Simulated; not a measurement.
# Calculated records

## TaO2 monolayer (1T): the cell at rest

The cell holds 3 atoms: 1 Ta and 2 O. Cell: a = 3.043 Å, b = 3.043 Å, c = 28.308 Å, α = 90.0°, β = 90.0°, γ = 120.0°. Vacuum lies along c.

```yaml
method: DFT PBE, scalar-relativistic, plane waves, PAW
program: unnamed code
settings_of_one_run: cutoff 420 eV, 18×18×1 k-mesh, Methfessel-Paxton occupations, smearing width 0.15 eV
cost: 4 runs, 13 s in all on 8 threads of Arm Neoverse V2, shared host (the runs of this entry)
notes: This run has no spin polarisation although its electron count is odd. Values taken over the cell’s volume include its vacuum. The program’s warnings: xc potential rough in thin density. Spin-orbit coupling is left out, which can matter for the heavy elements here. The starting cell was built on a prototype and not taken from a measurement.
space_group_after_relaxation_within_0p01_a: P-3m1
lattice_constant_a: 3.043 Å
lattice_constant_b: 3.043 Å
area_per_atom: 2.67 Å²
```

The largest force component left is 0.28 meV/Å, within the tolerances set. The relaxation keeps the symmetry of its start, so it says nothing on stability against lower symmetry.

[Logs are printed without paths, hosts, clocks, repeated set-up lines and the standing remarks that a program may print on its own settings, such as how far it seeks lower states.]

[Hosts, paths, dates, database ids (printed as entryN), source tags and the programs' standing remarks are cut or masked in the printed files.]
